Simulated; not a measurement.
# Hybrid functionals on random alloy of the polar orthorhombic (Pca2_1) HfO2-TiO2 line, x = 0.3125 (96 atoms), part 2 of 3

Aim: see how levels and forces of random alloy of the polar orthorhombic (Pca2_1) HfO2-TiO2 line, x = 0.3125 (96 atoms) change from semilocal to hybrid functionals, and at what cost.

Kohn-Sham DFT, PBE, PAW (set soft_2), plane waves.

The cell: 22 Hf, 64 O and 10 Ti. The host structure and its lattice constant were typed by rule, without a check against the phase diagram. The Brillouin zone is sampled at Γ only, in a cell whose shortest periodic width is 10 Å. Spin–orbit coupling is left out.

So far. Step 2 (Plane-wave single point): The r.m.s. force component of 0.75 eV/Å and the pressure of 4.8 GPa set the scale for the differences below.

## Step 3: Functional HSE06

HSE06 mixes in a quarter of exact exchange at short range, which counters self-interaction, at a higher cost.

This step: Kohn-Sham DFT, HSE06, PAW (set soft_2), plane waves.

input.yaml

```yaml
crystal:
  lattice:
    - [10.37505, 0.0, 0.0]
    - [0.0, 9.94194, 0.0]
    - [0.0, 0.0, 10.001]
  atoms:
    [... the 96 atom lines of step 2 ...]
kpoints:
  mp_grid: { grid: [1, 1, 1] }
hamiltonian:
  xc: hse06
scf:
  occupations: { method: gaussian, width: 0.025 }
output:
  forces: true
  stress: true
  populations: true
  dos:
    method: { smearing: { sigma: 0.08 } }
    de: 0.1
    projected: { site_lists: { Hf: [Hf], O: [O], Ti: [Ti] } }
  eigenvalues: true
```

On the command line:

```console
dft run input.yaml --threads 4 --pin off --max-ram 8192MiB --backend cpu --events-out ev --progress --plain --runs-dir out
```

What it wrote:

```text
Warning: output.stress: scf.convergence.dr2_threshold = 1e-7 eV (the SCF's general default) is looser than the 1.6e-9 eV advised for a printed stress (1e-10 eV for each atom of the cell: 96, of which 16 are counted). What an SCF threshold leaves in a stress goes as its square root, and in the free energy as the threshold itself, and one threshold admits the most on a small cell: [...]
Warning: output.stress: scf.exx.energy_threshold = 1e-6 eV is looser than the 1.6e-7 eV advised for a stress under a hybrid functional (1e-8 eV for each atom of the cell: 96, of which 16 are counted). Every SCF of the exchange loop can meet its threshold on dr2 while the loop round them stops early: [...]
exact exchange: scf.exx.singularity resolves to wigner_seitz, which cuts the screened interaction at the faces of the exchange supercell's Wigner-Seitz cell, so that each pair interacts once, at the shortest of its separations (the periodic images that this leaves out come, [...]
[...]
Crystal: 96 atoms, lattice volume = 1031.584 Å³
Basis set: ecut = 420 eV, 20159 PW (Γ), exchange–correlation on 144×144×144 points (8 copies of the dense FFT grid, shifted against one another)
Bands: 646, of which v1, the nominal top of the filled ones, is band 538 counted from 1 (537 counted from 0)
Symmetry: 1 space group operations
[...]
k-points: 1
[...]
SCF iter   1: F=—  HF=-407332.694443 eV  |F-HF|=—  |Δ(HF+E_count)|=         —  Δρ=5.53e-3  dr2=4.32e-1  ethr=1.77e-3  ⟨swp⟩=6.0  Hψ=2552  notcnv=0
[...]
SCF iter   6: F=—  HF=-407332.657223 eV  |F-HF|=—  |Δ(HF+E_count)|=   8.72e-5  Δρ=2.69e-4  dr2=4.92e-4  ethr=3.86e-7  ⟨swp⟩=4.0  Hψ=1382  notcnv=0  defer=1
SCF iter   7: F=-407332.657344 eV  HF=-407332.657380 eV  |F-HF|=3.59e-5  |Δ(HF+E_count)|=   1.56e-4  Δρ=1.38e-4  dr2=1.35e-4  ethr=4.57e-8  ⟨swp⟩=4.0  Hψ=1373  notcnv=0  defer=1
SCF 1 stopped early in 7 iterations: F = -407332.657344 eV  dr2 = 1.35e-4
[...]
Exchange kernel: α = 0.2500, screened, ω = 0.2079 Å⁻¹, Wigner–Seitz truncation, v(0) = 910.5677 eV·Å³, q-mesh 1×1×1, nearest image of the exchange supercell L = 9.94 Å, pair-density grid 54×48×48, without the augmentation charges, whose exchange is taken in its separable form (sized by the pseudopotential files, [...]
Frozen-core exchange: fock
SCF iter   1: F=—  HF=-407331.059859 eV  |F-HF|=—  |Δ(HF+E_count)|=         —  Δρ=2.72e-2  dr2=1.22e1  ethr=1.25e-7  ⟨swp⟩=7.0  Hψ=3616  notcnv=0
[...]
SCF iter   7: F=—  HF=-407327.988974 eV  |F-HF|=—  |Δ(HF+E_count)|=   8.86e-3  Δρ=6.39e-4  dr2=4.43e-3  ethr=1.25e-7  ⟨swp⟩=5.0  Hψ=1915  notcnv=0
SCF iter   8: F=-407327.987918 eV  HF=-407327.988056 eV  |F-HF|=1.39e-4  |Δ(HF+E_count)|=   9.18e-4  Δρ=1.93e-4  dr2=2.90e-4  ethr=1.25e-7  ⟨swp⟩=3.0  Hψ=1432  notcnv=0
SCF 2 stopped early in 8 iterations: F = -407327.987918 eV  dr2 = 2.90e-4
  Residual-converged pass: ⟨swp⟩=4.0  Hψ=2159  notcnv=0  max |occ|·‖R‖ = 3.3e-6 eV (tolerance 6.7e-6 eV)  dr2=2.93e-4  dr2_onsite=4.20e-5  max |Δocc| = 0.0e0
[...]
hybrid outer 1: dexx = +7.023e-1 eV, tail = 1.22e-2 eV
[...]
Frozen-core exchange: fock
SCF iter   1: F=—  HF=-407327.959590 eV  |F-HF|=—  |Δ(HF+E_count)|=         —  Δρ=1.89e-4  dr2=4.44e-4  ethr=5.65e-6  ⟨swp⟩=9.0  Hψ=1314  notcnv=0
[...]
SCF iter   8: F=—  HF=-407327.959648 eV  |F-HF|=—  |Δ(HF+E_count)|=   9.64e-8  Δρ=1.76e-6  dr2=2.40e-8  ethr=1.63e-11 (applied; sched 1.46e-11)  ⟨swp⟩=3.0  Hψ=1455  notcnv=0
SCF iter   9: F=-407327.959648 eV  HF=-407327.959648 eV  |F-HF|=1.75e-9  |Δ(HF+E_count)|=   2.04e-9  Δρ=7.52e-7  dr2=5.83e-9  ethr=1.33e-11 (applied; sched 1.15e-12)  ⟨swp⟩=2.0  Hψ=1184  notcnv=0
SCF 3 converged in 9 iterations: F = -407327.959648 eV  dr2 = 5.83e-9
[...]
hybrid outer 2: dexx = +6.649e-5 eV, tail = 1.39e-6 eV, Δε = 8.88e-3 eV (about 2.11e-4 eV left of the loop's levels), ΔF = 2.54e-2 eV/Å (tail 4.33e-3)
[...]
Frozen-core exchange: fock
SCF iter   1: F=—  HF=-407327.959641 eV  |F-HF|=—  |Δ(HF+E_count)|=         —  Δρ=3.50e-6  dr2=1.37e-7  ethr=6.46e-10  ⟨swp⟩=20.0  Hψ=1689  notcnv=0
[...]
SCF iter   4: F=-407327.959641 eV  HF=-407327.959641 eV  |F-HF|=1.16e-10  |Δ(HF+E_count)|=   1.63e-9  Δρ=4.15e-7  dr2=5.48e-9  ethr=1.33e-11 (applied; sched 1.00e-12)  ⟨swp⟩=2.0  Hψ=1184  notcnv=0
SCF 4 converged in 4 iterations: F = -407327.959641 eV  dr2 = 5.48e-9
[...]
hybrid SCF converged: 3 outer / 21 inner (+7 warm-up), last move |dexx| = 3.27e-8 eV, tail = 1.37e-8 eV
Stability not checked: this state was not tested for a lower state beside it, because the functional holds exact exchange (a hybrid, or Hartree-Fock), whose exchange loop this test does not read (fock_operator; see scf.lower_state_search)
Free energy (F): -407327.959641 eV
Frozen-core exchange: fock
[...]
Internal energy: -407327.959641 eV  (E = F + TS)
E sigma→0 (E₀):  -407327.959641 eV
Fermi energy:    14.365465 eV
[...]
Σ components = -407327.959641   (vs F -407327.959641, Δ=0.00e0)
--- Forces (eV/Å), atoms counted from 1 ---
  atom   1  Hf    -1.00460561     0.57305290    -0.03271431
  atom   2  Hf     0.40132054    -1.06339818     1.92768880
  atom   3  Hf    -0.59029109     0.39747431    -1.30790379
  atom   4  Hf     0.22253734    -0.21208250     1.79144060
[...]
atom  96  O      0.57447243    -0.31141304    -1.63074492
  max |Σ_I F_I| component: 1.52e-4 eV/Å
--- Stress (GPa, compression-positive) ---
       -1.869084       0.059270       0.117247
        0.059270      -2.828600       0.227159
        0.117247       0.227159      -1.458922
  P = ⅓ Tr σ = -2.0522 GPa (-20.522 kbar)
--- Band table (eV) ---
[...]
--- Löwdin populations: 96 sites ---
  site symbol       q [e]
     0     Hf     24.4599
     1     Hf     24.4673
     2     Hf     24.4611
[...]
95      O      6.7432
  spilling = 0.003127 (of n_electrons = 1076.000000)
```

Elapsed: 4 min, on 4 threads of AMD EPYC 9B45 (Zen 5), shared host; peak memory 5 GiB.

The program notes that the exchange threshold is loose for the stress and the SCF threshold is loose for the stress.

Forces differ from the reference by 92 meV/Å r.m.s., 12 % of their size; the pressure by -6.8 GPa and the gap by +1.5 eV. It took 4 min and 28 cycles; the reference's time can't be set against it, since the two runs asked for unlike analyses.

Numbers from this run:

```
free energy                                      : -407327.9596 eV
free energy per atom                             : -4242.9996 eV/atom
SCF cycles                                       : 28
pressure                                         : -2.052 GPa
r.m.s. force component                           : 0.8078 eV/Å
longest force                                    : 2.688 eV/Å
Fermi energy                                     : 14.37 eV
gap (highest filled to lowest empty level) : 3.563 eV
spilling of the projection                       : 0.003127
```

Length of the force by element and coordination:

| element | coordination | atoms | mean length of the force (eV/Å) | spread | least | most |
| --- | --- | --- | --- | --- | --- | --- |
| Hf | all | 22 | 1.23 | 0.597 | 0.507 | 2.24 |
| O | all | 64 | 1.31 | 0.650 | 0.145 | 2.69 |
| O | 3 | 32 | 1.40 | 0.741 | 0.145 | 2.69 |
| O | 4 | 32 | 1.21 | 0.527 | 0.263 | 2.49 |
| Ti | all | 10 | 0.999 | 0.259 | 0.470 | 1.29 |

Löwdin charges by element and coordination (they lack the spilled electrons, 0.035 e an atom on average):

| element | coordination | atoms | mean charge (e) | spread | least | most |
| --- | --- | --- | --- | --- | --- | --- |
| Hf | all | 22 | 1.53 | 0.0083 | 1.52 | 1.55 |
| O | all | 64 | -0.728 | 0.0103 | -0.750 | -0.705 |
| O | 3 | 32 | -0.726 | 0.0094 | -0.746 | -0.707 |
| O | 4 | 32 | -0.731 | 0.0108 | -0.750 | -0.705 |
| Ti | all | 10 | 1.62 | 0.0057 | 1.61 | 1.63 |

States in the cell by windows of 1 eV, zero at the Fermi level; the larger projections on atomic orbitals stand beside the total:

| from (eV) | to (eV) | total | O p | Hf d | Ti d | Hf f |
| --- | --- | --- | --- | --- | --- | --- |
| -18 | -15 | 0.0 | 0.0 | 0.0 | 0.0 | 0.0 |
| -15 | -14 | 308.0 | 0.9 | 0.1 | 0.0 | 306.3 |
| -14 | -9 | 0.0 | 0.0 | 0.0 | 0.0 | 0.0 |
| -9 | -8 | 0.2 | 0.2 | 0.1 | 0.0 | 0.0 |
| -8 | -7 | 27.0 | 19.6 | 4.5 | 1.0 | 0.0 |
| -7 | -6 | 76.0 | 55.3 | 12.6 | 4.9 | 0.1 |
| -6 | -5 | 59.3 | 45.9 | 6.0 | 3.5 | 0.1 |
| -5 | -4 | 72.1 | 60.7 | 4.7 | 3.3 | 0.2 |
| -4 | -3 | 71.2 | 61.5 | 4.3 | 3.2 | 0.2 |
| -3 | -2 | 68.9 | 63.1 | 2.2 | 1.9 | 0.1 |
| -2 | -1 | 9.2 | 8.9 | 0.1 | 0.1 | 0.0 |
| -1 | 1 | 0.0 | 0.0 | 0.0 | 0.0 | 0.0 |
| 1 | 2 | 8.0 | 0.6 | 0.2 | 7.1 | 0.0 |
| 2 | 3 | 44.0 | 4.7 | 1.5 | 36.5 | 0.0 |
| 3 | 4 | 35.3 | 5.7 | 3.1 | 23.9 | 0.0 |
| 4 | 5 | 22.6 | 3.8 | 9.5 | 8.0 | 0.0 |

The curve was stored every 0.10 eV, coarse against its broadening of 0.08 eV, so these counts are rough.

Between -26 and -18 eV lie 128 more states.

The stored curve holds about 820 of the 1076 electrons; the rest, give or take the few that broadening carries across the Fermi level, lie in deeper levels below its range.

The levels nearest the highest filled one (over half full), pooled over k-points and spins:

| level less the highest filled one (eV) | occupation |
| --- | --- |
| -0.316 | 2 |
| -0.222 | 2 |
| -0.179 | 2 |
| -0.113 | 2 |
| -0.085 | 2 |
| 0 | 2 |
| 3.56 | 0 |
| 3.64 | 0 |
| 3.71 | 0 |
| 3.75 | 0 |
| 3.77 | 0 |
| 3.82 | 0 |

## Step 4: Functional r2SCAN (500 eV)

The meta-GGA r2SCAN uses the kinetic energy density as well as the density and its gradient. Besides, the cutoff goes from 420 to 500 eV.

This step: Kohn-Sham DFT, r2SCAN, PAW (set soft_2), plane waves.

Changes to input.yaml since step 3:

```diff
@@ -10,3 +10,3 @@
 hamiltonian:
-  xc: hse06
+  xc: r2scan
 scf:
```

What it wrote:

```text
[...]
Crystal: 96 atoms, lattice volume = 1031.584 Å³
Basis set: ecut = 500 eV, 26181 PW (Γ), exchange–correlation on 320×300×300 points (64 copies of the dense FFT grid, shifted against one another)
Bands: 646, of which v1, the nominal top of the filled ones, is band 538 counted from 1 (537 counted from 0)
Symmetry: 1 space group operations
[...]
k-points: 1
[...]
SCF iter   1: F=—  HF=-407733.107402 eV  |F-HF|=—  |Δ(HF+E_count)|=         —  Δρ=2.10e-2  dr2=6.34e0  dr2_τ=6.65e0  ethr=1.77e-3  ⟨swp⟩=6.0  Hψ=1953  notcnv=0  defer=73
[...]
SCF iter  11: F=—  HF=-407734.054841 eV  |F-HF|=—  |Δ(HF+E_count)|=   2.41e-8  Δρ=3.93e-6  dr2=1.63e-7  dr2_τ=2.31e-8  ethr=9.29e-12  ⟨swp⟩=10.0  Hψ=3076  notcnv=0
SCF iter  12: F=-407734.054840 eV  HF=-407734.054840 eV  |F-HF|=1.98e-9  |Δ(HF+E_count)|=   1.61e-8  Δρ=1.05e-6  dr2=1.08e-8  dr2_τ=1.69e-9  ethr=9.29e-12  ⟨swp⟩=3.0  Hψ=1704  notcnv=0
SCF 1 converged in 12 iterations: F = -407734.054840 eV  dr2 = 1.08e-8
[...]
SCF converged after 12 iterations
Free energy (F): -407734.054840 eV
[...]
Internal energy: -407734.054840 eV  (E = F + TS)
E sigma→0 (E₀):  -407734.054840 eV
Fermi energy:    14.449363 eV
[...]
Σ components = -407734.054840   (vs F -407734.054840, Δ=0.00e0)
--- Forces (eV/Å), atoms counted from 1 ---
  atom   1  Hf    -0.97754267     0.57165817    -0.09839389
  atom   2  Hf     0.41553371    -1.04997719     1.86863198
  atom   3  Hf    -0.60365809     0.34717296    -1.35974348
  atom   4  Hf     0.25192207    -0.20332676     1.72178011
[...]
atom  96  O      0.55280390    -0.33354673    -1.44728304
  max |Σ_I F_I| component: 5.26e-5 eV/Å
--- Stress (GPa, compression-positive) ---
       -0.758981       0.072341       0.120587
        0.072341      -1.785619       0.236620
        0.120587       0.236621      -0.502776
  P = ⅓ Tr σ = -1.0158 GPa (-10.158 kbar)
--- Band table (eV) ---
[...]
--- Löwdin populations: 96 sites ---
  site symbol       q [e]
     0     Hf     24.5088
     1     Hf     24.5165
     2     Hf     24.5102
[...]
95      O      6.7136
  spilling = 0.002822 (of n_electrons = 1076.000000)
```

It took 26 s on 4 threads; peak memory 3.6 GiB.

Forces differ from the reference by 34 meV/Å r.m.s., 4.5 % of their size; the pressure by -5.8 GPa and the gap by +0.31 eV. It took 26 s and 12 cycles; the reference's time can't be set against it, since the two runs asked for unlike analyses.

## Step 5: Functional LDA

LDA has no gradient correction and tends to overbind.

This step: Kohn-Sham DFT, LDA, PAW (set soft_2), plane waves.

Changes to input.yaml since step 4:

```diff
@@ -10,3 +10,3 @@
 hamiltonian:
-  xc: r2scan
+  xc: lda
 scf:
```

What it wrote:

```text
[...]
Crystal: 96 atoms, lattice volume = 1031.584 Å³
Basis set: ecut = 420 eV, 20159 PW (Γ)
Bands: 646, of which v1, the nominal top of the filled ones, is band 538 counted from 1 (537 counted from 0)
Symmetry: 1 space group operations
[...]
k-points: 1
[...]
SCF iter   1: F=—  HF=-400692.341784 eV  |F-HF|=—  |Δ(HF+E_count)|=         —  Δρ=2.22e-2  dr2=4.85e0  ethr=1.77e-3  ⟨swp⟩=5.0  Hψ=2160  notcnv=0  defer=64
[...]
SCF iter  11: F=—  HF=-400691.231111 eV  |F-HF|=—  |Δ(HF+E_count)|=   2.04e-7  Δρ=5.40e-6  dr2=3.25e-7  ethr=1.63e-10  ⟨swp⟩=2.0  Hψ=1062  notcnv=0  defer=96
SCF iter  12: F=-400691.231111 eV  HF=-400691.231111 eV  |F-HF|=1.93e-8  |Δ(HF+E_count)|=   2.92e-8  Δρ=2.16e-6  dr2=5.12e-8  ethr=9.29e-12  ⟨swp⟩=10.0  Hψ=2608  notcnv=0
SCF 1 converged in 12 iterations: F = -400691.231111 eV  dr2 = 5.12e-8
[...]
SCF converged after 12 iterations
Free energy (F): -400691.231111 eV
[...]
Internal energy: -400691.231111 eV  (E = F + TS)
E sigma→0 (E₀):  -400691.231111 eV
Fermi energy:    14.226184 eV
[...]
Σ components = -400691.231111   (vs F -400691.231111, Δ=0.00e0)
--- Forces (eV/Å), atoms counted from 1 ---
  atom   1  Hf    -0.82218005     0.55625073    -0.13922899
  atom   2  Hf     0.31136602    -0.99316850     1.71340435
  atom   3  Hf    -0.47874157     0.30373487    -1.29536845
  atom   4  Hf     0.17747482    -0.17937446     1.56077713
[...]
atom  96  O      0.53411677    -0.22979062    -1.27110344
  max |Σ_I F_I| component: 3.69e-5 eV/Å
--- Stress (GPa, compression-positive) ---
       -9.239480       0.071499       0.106918
        0.071499     -10.353939       0.210345
        0.106918       0.210345      -8.994534
  P = ⅓ Tr σ = -9.5293 GPa (-95.293 kbar)
--- Band table (eV) ---
[...]
--- Löwdin populations: 96 sites ---
  site symbol       q [e]
     0     Hf     24.6614
     1     Hf     24.6693
     2     Hf     24.6624
[...]
95      O      6.6414
  spilling = 0.002806 (of n_electrons = 1076.000000)
```

Run time: 13 s. Hardware: 4 threads; peak memory 1.9 GiB; 48 s of CPU time.

Forces differ from the reference by 71 meV/Å r.m.s., 9.6 % of their size; the pressure by -14 GPa and the gap by -0.069 eV.

## Step 6: Functional PBEsol

PBEsol restores the gradient expansion of exchange for slowly varying densities and usually gives shorter bonds in solids than PBE.

This step: Kohn-Sham DFT, PBEsol, PAW (set soft_2), plane waves.

Changes to input.yaml since step 5:

```diff
@@ -10,3 +10,3 @@
 hamiltonian:
-  xc: lda
+  xc: pbesol
 scf:
```

What it wrote:

```text
[...]
Crystal: 96 atoms, lattice volume = 1031.584 Å³
Basis set: ecut = 420 eV, 20159 PW (Γ), exchange–correlation on 144×144×144 points (8 copies of the dense FFT grid, shifted against one another)
Bands: 646, of which v1, the nominal top of the filled ones, is band 538 counted from 1 (537 counted from 0)
Symmetry: 1 space group operations
[...]
k-points: 1
[...]
SCF iter   1: F=—  HF=-403945.343481 eV  |F-HF|=—  |Δ(HF+E_count)|=         —  Δρ=1.96e-2  dr2=3.43e0  ethr=1.77e-3  ⟨swp⟩=5.0  Hψ=1940  notcnv=0  defer=66
[...]
SCF iter  11: F=—  HF=-403944.528866 eV  |F-HF|=—  |Δ(HF+E_count)|=   5.63e-8  Δρ=5.83e-6  dr2=3.98e-7  ethr=8.61e-11  ⟨swp⟩=2.0  Hψ=1062  notcnv=0  defer=96
SCF iter  12: F=-403944.528866 eV  HF=-403944.528866 eV  |F-HF|=6.00e-9  |Δ(HF+E_count)|=   1.85e-8  Δρ=2.00e-6  dr2=4.53e-8  ethr=9.29e-12  ⟨swp⟩=8.0  Hψ=2777  notcnv=0
SCF 1 converged in 12 iterations: F = -403944.528866 eV  dr2 = 4.53e-8
[...]
SCF converged after 12 iterations
Free energy (F): -403944.528866 eV
[...]
Internal energy: -403944.528866 eV  (E = F + TS)
E sigma→0 (E₀):  -403944.528866 eV
Fermi energy:    14.500417 eV
[...]
Σ components = -403944.528866   (vs F -403944.528866, Δ=0.00e0)
--- Forces (eV/Å), atoms counted from 1 ---
  atom   1  Hf    -0.88364243     0.56527466    -0.13600702
  atom   2  Hf     0.33878075    -1.03914733     1.73765013
  atom   3  Hf    -0.53304172     0.28432726    -1.32717988
  atom   4  Hf     0.21220902    -0.16632716     1.58234591
[...]
atom  96  O      0.51939762    -0.29194016    -1.31645954
  max |Σ_I F_I| component: 2.03e-4 eV/Å
--- Stress (GPa, compression-positive) ---
       -2.767538       0.075429       0.113727
        0.075429      -3.728720       0.227246
        0.113727       0.227246      -2.566181
  P = ⅓ Tr σ = -3.0208 GPa (-30.208 kbar)
--- Band table (eV) ---
[...]
--- Löwdin populations: 96 sites ---
  site symbol       q [e]
     0     Hf     24.6373
     1     Hf     24.6452
     2     Hf     24.6385
[...]
95      O      6.6527
  spilling = 0.002825 (of n_electrons = 1076.000000)
```

The job ended after 13 s (4 threads; peak memory 2 GiB).

Forces differ from the reference by 39 meV/Å r.m.s., 5.2 % of their size; the pressure by -7.8 GPa and the gap by -0.019 eV.

(Continued in part 3 of 3.)

[Logs are printed without paths, hosts, clocks, repeated set-up lines and the standing remarks that a program may print on its own settings, such as how far it seeks lower states.]

[Hosts, paths, dates, database ids (printed as entryN), source tags and the programs' standing remarks are cut or masked in the printed files.]
